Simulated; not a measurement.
Computed results, one entry a study.

**A frame of liquid hydrogen fluoride from 293 K (112 atoms): geometry optimisation**

The cell holds 112 atoms: 56 F and 56 H. Its edges and angles: a = 12.256 Å, b = 12.256 Å, c = 12.256 Å, α = 90.0°, β = 90.0°, γ = 90.0°. 56 hydrogen fluoride placed at random, at 1.01 g/cm^3; overlaps pushed apart, then 10 ps at 393 K with a harmonic two-site HF with charges of 0.5 e and a 12-6 site on F. Snapshot after 20 ps at 293 K and fixed volume. The density is a measured one.; then relaxed.

* method: Kohn-Sham DFT, PBE, PAW (set soft_2), plane waves
* program: unnamed code
* settings of one run: cutoff 420 eV, 1×1×1 k-mesh, Fermi-Dirac occupations, smearing width 0.025 eV, threads 4, repeats 1×1×1
* cost: 4 runs, 5.3 min in all on 4 threads of Intel Xeon Platinum 8488C (Sapphire Rapids), shared host (the runs of this entry)
* notes: One k-point samples the zone, so gaps and level spacings can miss the band edges. The program’s warnings: xc potential rough in thin density. Between filled and empty levels lie 7.76 eV (at Γ alone); a semilocal functional tends to put such gaps too low. In a disordered cell it changes from sample to sample and from frame to frame.
* energy change in the relaxation: -100 meV/atom
* r.m.s. displacement: 1.61 Å
* largest displacement: 2.848 Å
* free energy per atom: -412.3101 eV/atom
* pressure: -0.02946 GPa
* r.m.s. force component: 0.00422 eV/Å
* spacing of highest filled and lowest empty level: 7.76 eV
* wall time of the 4 DFT runs: 5.3 min

Relaxation lowers the energy by 100 meV/atom and moves atoms by 1.6 Å r.m.s.; the r.m.s. force component goes from 0.80 to 0.0042 eV/Å, the pressure goes from 3.6 to -0.029 GPa, and the gap from 7.42 to 7.76 eV. First to last step the energy falls by 11.201 eV; the largest move, 2.85 Å, is that of F103.

[Hosts, paths, dates, database ids (printed as entryN), source tags and the programs' standing remarks are cut or masked in the printed files.]
